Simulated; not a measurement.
# Sc2NF2 monolayer: heat capacity C_V against temperature, fitted and tested on a withheld row

System: Sc2NF2 monolayer, 1 N, 2 Sc and 2 F in the cell. Cell as run: a = 3.196, b = 3.196, c = 33.200 Å, angles 90.0, 90.0, 120.0°, 5 atoms. From the study “Lattice dynamics of Sc2NF2 monolayer”.

Method: DFT PBE, scalar-relativistic, plane waves, PAW. Settings shared by all rows: cutoff 420 eV, 12×12×1 k-mesh, 6×6×1 q-mesh, Methfessel-Paxton occupations, smearing width 0.15 eV. Values taken over the cell's volume include its vacuum. The program's warnings: symmetry narrowed by fft grid. The phonon runs are without spin polarisation, although the cell has an odd electron count. In a sheet or slab the interpolated bending branch near Γ is rough, since the rotational sum rule isn't imposed. The starting cell was built on a prototype and not taken from a measurement. These are harmonic frequencies at zero temperature: anharmonic shifts, linewidths and thermal expansion are left out.

Harmonic thermodynamic functions per atom, from the density of states. Interpolated from a 6×6×1 q mesh.

Results; the value marked ? is withheld:

```
temperature (K)  heat capacity C_V (J/mol-atom/K)
              0                              0.00
            100                              7.68
            200                             16.77
            300                             20.58
            400                             22.30
            500                                 ?
            600                             23.70
            700                             24.02
            800                             24.23
            900                             24.37
           1000                             24.48
```

Fit the rows given and predict the heat capacity C_V at temperature = 500 K.

**Law.** At high temperature the harmonic heat capacity approaches 3R as C_V = 3R (1 − Θ²/20T² + b/T⁴), a parabola in 1/T², with Θ the second-moment Debye temperature. Only rows above 0.85 × 3R are used. In symbols, C_V = c0 + c1 w + c2 w², w = 10⁴/T², with heat capacity C_V in J/mol-atom/K.

**Fit.** Least squares on 6 rows gives c0 = 24.9337, c1 = -46.1586 and c2 = 64.2893.

```
temperature (K)         w  computed     fit  computed − fit
            400    0.0625     22.30  22.300           0.000
            600  0.027778     23.70  23.701          -0.001
            700  0.020408     24.02  24.018           0.002
            800  0.015625     24.23  24.228           0.002
            900  0.012346     24.37  24.374          -0.004
           1000      0.01     24.48  24.479           0.001
```

The intercept, 24.93, stands against 3R = 24.94 J/(mol K). From the linear term, Θ = √(−20 × 10⁴ c1 / c0) = 608 K.

**Prediction.** At temperature = 500 K, w = 0.04, so the law predicts 23.190 J/mol-atom/K. The computed value is 23.19 J/mol-atom/K, within one unit of its last digit of the prediction. The row lies between fitted rows, so this is an interpolation. The miss is of the size of the rounding of the printed values.

Cost of the run (DFPT phonons, PBE, Sc2NF2, 5 atoms, k-mesh 12×12×1, cutoff 420 eV, q-mesh 6×6×1): 11 min of wall time on 8 threads of Arm Neoverse V2, shared host.

[Logs are printed without paths, hosts, clocks, repeated set-up lines and the standing remarks that a program may print on its own settings, such as how far it seeks lower states.]

[Hosts, paths, dates, database ids (printed as entryN), source tags and the programs' standing remarks are cut or masked in the printed files.]
